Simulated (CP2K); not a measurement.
# Inner-shell spectrum of succinimide, part 3 of 3

Aim: the absorption lines of gas-phase succinimide (C K edge), atom by atom, and how they depend on functional, basis and the core-level correction.

CP2K 2026.2; core excitations of succinimide by linear-response TDDFT with core-valence separation.

So far. Step 6 (GW2X on another functional, C K edge): Against PBEh(45%) in aug-cc-pVDZ, the leading lines move by +8.50 eV (C2, to 291.64) and +6.75 eV (C3, to 291.23). The next line of C2 over the strength cut lies 2.41 eV higher, against 5.78. Step 7 (Another basis, C K edge): Against PBEh(45%) in aug-cc-pVDZ, the leading line moves by +0.10 eV, to 283.24 eV. For C3 the rule picks another line of the list in the two runs, so no shift is given.

## Step 8: Full TDDFT, C K edge

Level of this step: core excitations by linear-response TDDFT with core-valence separation, all-electron GAPW, PBEh(45%) (CP2K).

Changed: the Tamm–Dancoff approximation dropped. The orbitals of the earlier run with this functional and basis are copied in, so most of the SCF is skipped.

run.inp reads:

```
&GLOBAL
  PROJECT mol
  RUN_TYPE ENERGY
  PRINT_LEVEL LOW
  PREFERRED_DIAG_LIBRARY SCALAPACK
&END GLOBAL
&FORCE_EVAL
  &DFT
    BASIS_SET_FILE_NAME EMSL_BASIS_SETS
    POTENTIAL_FILE_NAME POTENTIAL
    AUTO_BASIS RI_XAS MEDIUM
    CHARGE 0
    &MGRID
      CUTOFF 300
      REL_CUTOFF 50
      NGRIDS 5
    &END MGRID
    &QS
      METHOD GAPW
    &END QS
    &POISSON
      PERIODIC NONE
      PSOLVER WAVELET
    &END POISSON
    &SCF
      SCF_GUESS RESTART
      EPS_SCF 1.0E-07
      MAX_SCF 60
    &END SCF
    &XC
      &XC_FUNCTIONAL
        &HYB_GGA_XC_PBEH
          _BETA 0.45
        &END HYB_GGA_XC_PBEH
      &END XC_FUNCTIONAL
      &HF
        FRACTION 0.45
        &MEMORY
          MAX_MEMORY 6000
        &END MEMORY
      &END HF
    &END XC
    &XAS_TDP
      &DONOR_STATES
        DEFINE_EXCITED BY_INDEX
        ATOM_LIST 2 3
        STATE_TYPES 1s 1s
        N_SEARCH 7
        LOCALIZE
      &END DONOR_STATES
      TAMM_DANCOFF F
      N_EXCITED 30
      GRID C 150 200
      &KERNEL
        RI_REGION 3
        &XC_FUNCTIONAL
          &HYB_GGA_XC_PBEH
            _BETA 0.45
          &END HYB_GGA_XC_PBEH
        &END XC_FUNCTIONAL
        &EXACT_EXCHANGE
          FRACTION 0.45
        &END EXACT_EXCHANGE
      &END KERNEL
    &END XAS_TDP
    &LOCALIZE
    &END LOCALIZE
  &END DFT
  &SUBSYS
    &CELL
      ABC 13 13 13
      PERIODIC NONE
    &END CELL
    &TOPOLOGY
      &CENTER_COORDINATES
      &END CENTER_COORDINATES
    &END TOPOLOGY
    &COORD
      O     2.404292    0.432335    0.695895
      C     1.240514    0.267486    0.373675
      C     0.565274   -0.997276   -0.150823
      C    -0.902342   -0.609526   -0.390511
      C    -1.004743    0.862573    0.006108
      O    -1.979351    1.593951   -0.020965
      N     0.262474    1.259054    0.428292
      H     0.694950   -1.792940    0.593934
      H     1.090014   -1.324375   -1.057674
      H    -1.613985   -1.183957    0.215856
      H    -1.220323   -0.713757   -1.435758
      H     0.463225    2.206434    0.741970
    &END COORD
    &KIND O
      BASIS_SET aug-cc-pVDZ
      POTENTIAL ALL
    &END KIND
    &KIND C
      BASIS_SET aug-cc-pVDZ
      POTENTIAL ALL
    &END KIND
    &KIND N
      BASIS_SET aug-cc-pVDZ
      POTENTIAL ALL
    &END KIND
    &KIND H
      BASIS_SET aug-cc-pVDZ
      POTENTIAL ALL
    &END KIND
  &END SUBSYS
&END FORCE_EVAL
```

Launch:

```console
$ OMP_NUM_THREADS=4 cp2k.psmp -i run.inp -o run.out
```

Numbers of over 12 decimals in the logs are rounded to 6 here.

The program printed:

```text
 [... SCF ...]
 Total energy:                                              -360.342663
 [...]
  # Start of calculations for donor state of type 1s for atom   2 of kind C
    The following localized MO(s) have been associated with the donor state(s)
    based on the overlap with the components of a minimal STO basis:
                                             Spin   MO index     overlap(sum)
                                                1          5          0.99884
[...]
Mulliken population analysis retricted to the associated MO(s) yields:
                                                  Spin  MO index     charge
                                                     1         7      0.991
    Calculations done:
    First singlet XAS excitation energy (eV):                283.732136
  !===========================================================================!
  !     End of TDDFPT driven X-rays absorption spectroscopy calculations      !
  !===========================================================================!
 ENERGY| Total FORCE_EVAL ( QS ) energy [hartree]           -360.342663
```

It took 19 s on 4 threads of Arm Neoverse V1, shared host; peak memory 2.3 GiB.

Against PBEh(45%) in aug-cc-pVDZ, the leading lines stay where they were.

## Step 9: A changed run, C K edge

In this try the input is made faulty on purpose, to show what that does.

run.inp reads:

```
&GLOBAL
  PROJECT mol
  RUN_TYPE ENERGY
  PRINT_LEVEL LOW
  PREFERRED_DIAG_LIBRARY SCALAPACK
&END GLOBAL
&FORCE_EVAL
  &DFT
    BASIS_SET_FILE_NAME EMSL_BASIS_SETS
    POTENTIAL_FILE_NAME POTENTIAL
    AUTO_BASIS RI_XAS MEDIUM
    CHARGE 0
    &MGRID
      CUTOFF 300
      REL_CUTOFF 50
      NGRIDS 5
    &END MGRID
    &QS
      METHOD GAPW
    &END QS
    &POISSON
      PERIODIC NONE
      PSOLVER WAVELET
    &END POISSON
    &SCF
      SCF_GUESS RESTART
      EPS_SCF 1.0E-07
      MAX_SCF 60
    &END SCF
    &XC
      &XC_FUNCTIONAL
        &HYB_GGA_XC_PBEH
          _BETA 0.45
        &END HYB_GGA_XC_PBEH
      &END XC_FUNCTIONAL
      &HF
        FRACTION 0.45
        &MEMORY
          MAX_MEMORY 6000
        &END MEMORY
      &END HF
    &END XC
    &XAS_TDP
      &DONOR_STATES
        DEFINE_EXCITED BY_INDEX
        ATOM_LIST 2 3
        STATE_TYPES 1s 1s
        N_SEARCH 7
      &END DONOR_STATES
      TAMM_DANCOFF T
      N_EXCITED 30
      GRID C 150 200
      &KERNEL
        RI_REGION 3
        &XC_FUNCTIONAL
          &HYB_GGA_XC_PBEH
            _BETA 0.45
          &END HYB_GGA_XC_PBEH
        &END XC_FUNCTIONAL
        &EXACT_EXCHANGE
          FRACTION 0.45
        &END EXACT_EXCHANGE
      &END KERNEL
    &END XAS_TDP
  &END DFT
  &SUBSYS
    &CELL
      ABC 13 13 13
      PERIODIC NONE
    &END CELL
    &TOPOLOGY
      &CENTER_COORDINATES
      &END CENTER_COORDINATES
    &END TOPOLOGY
    &COORD
      O     2.404292    0.432335    0.695895
      C     1.240514    0.267486    0.373675
      C     0.565274   -0.997276   -0.150823
      C    -0.902342   -0.609526   -0.390511
      C    -1.004743    0.862573    0.006108
      O    -1.979351    1.593951   -0.020965
      N     0.262474    1.259054    0.428292
      H     0.694950   -1.792940    0.593934
      H     1.090014   -1.324375   -1.057674
      H    -1.613985   -1.183957    0.215856
      H    -1.220323   -0.713757   -1.435758
      H     0.463225    2.206434    0.741970
    &END COORD
    &KIND O
      BASIS_SET aug-cc-pVDZ
      POTENTIAL ALL
    &END KIND
    &KIND C
      BASIS_SET aug-cc-pVDZ
      POTENTIAL ALL
    &END KIND
    &KIND N
      BASIS_SET aug-cc-pVDZ
      POTENTIAL ALL
    &END KIND
    &KIND H
      BASIS_SET aug-cc-pVDZ
      POTENTIAL ALL
    &END KIND
  &END SUBSYS
&END FORCE_EVAL
```

The program printed:

```text
 [... SCF ...]
 Total energy:                                              -360.342663
 [...]
  # Start of calculations for donor state of type 1s for atom   2 of kind C
    The following canonical MO(s) have been associated with the donor state(s)
    based on the overlap with the components of a minimal STO basis:
                                             Spin   MO index     overlap(sum)
                                                1          5          0.98610
[...]
Mulliken population analysis retricted to the associated MO(s) yields:
                                                  Spin  MO index     charge
                                                     1         7      0.636
    Calculations done:
    First singlet XAS excitation energy (eV):                285.005429
  !===========================================================================!
  !     End of TDDFPT driven X-rays absorption spectroscopy calculations      !
  !===========================================================================!
 ENERGY| Total FORCE_EVAL ( QS ) energy [hartree]           -360.342663
```

Wall time 19 s (4 threads); peak memory 2.3 GiB.

The input has a fault: the core orbitals of equivalent atoms are not localised. Against PBEh(45%) in aug-cc-pVDZ, the leading lines move by +0.19 eV (C2, to 283.33) and +1.07 eV (C3, to 285.55); the strength of C2's goes from 0.0740 to 0.0678. The next line of C2 over the strength cut lies 4.48 eV higher, against 5.78.

The donor orbital has only 64 % of its charge on the excited atom.

```
                               atom  energy (eV)  states  strength, one atom
 C2 (bonded to C, N and O), 2 alike       283.33       1              0.0678
                                          287.81       2              0.0028
                                          288.97       1              0.0017
                                          289.13       1              0.0080
C3 (bonded to 2 C and 2 H), 2 alike       285.55       1              0.0028
                                          286.60       1              0.0023
                                          287.62       1              0.0040
                                          288.44       1              0.0041
```

## Step 10: The C K edge level by level

```
           level  exact exchange (%)  C2 (eV)  C3 (eV)
            PBE0                  25   278.10   277.96
       PBEh(45%)                  45   283.14   284.48
     PBE0 + GW2X                  25   291.64   291.23
PBEh(45%) + GW2X                  45   289.56   290.57
```

Leading lines.

## Step 11: What came out

```json
{"C 1s ionisation energy, PBEh(45%) + GW2X": "C2 296.20 and C3 293.10 eV", "C K edge, leading lines, PBEh(45%) + GW2X": "C2 289.56 eV and C3 290.57 eV"}
```

**Reading.** With GW2X the ionisation energy of C2 follows the functional less (295.74 and 296.20 eV) than the term value does (4.10 and 6.64 eV). At the C K edge the leading line of C2 moves from 278.1 eV (PBE0) to 283.1 eV (PBEh(45%)); with GW2X it lies at 291.6 eV (PBE0) and 289.6 eV (PBEh(45%)). At PBEh(45%) + GW2X the leading lines run from C2 (bonded to C, N and O) to C3 (bonded to 2 C and 2 H) over 1.01 eV. Lines are vertical, at one geometry, with no vibrational structure. GW2X ionisation energies and lines can be off by 1 to 2 eV either way, and a good line position may hide errors that cancel. These values hold no scalar relativity, about 0.1 eV for C 1s. Rydberg lines, and the discretised continuum above threshold, depend on the basis and the box.

[Banner, clock and machine lines of the logs are left out without a mark of their own.]

[Logs are printed without paths, hosts, clocks, repeated set-up lines and the standing remarks that a program may print on its own settings, such as how far it seeks lower states.]

[Hosts, paths, dates, database ids (printed as entryN), source tags and the programs' standing remarks are cut or masked in the printed files.]
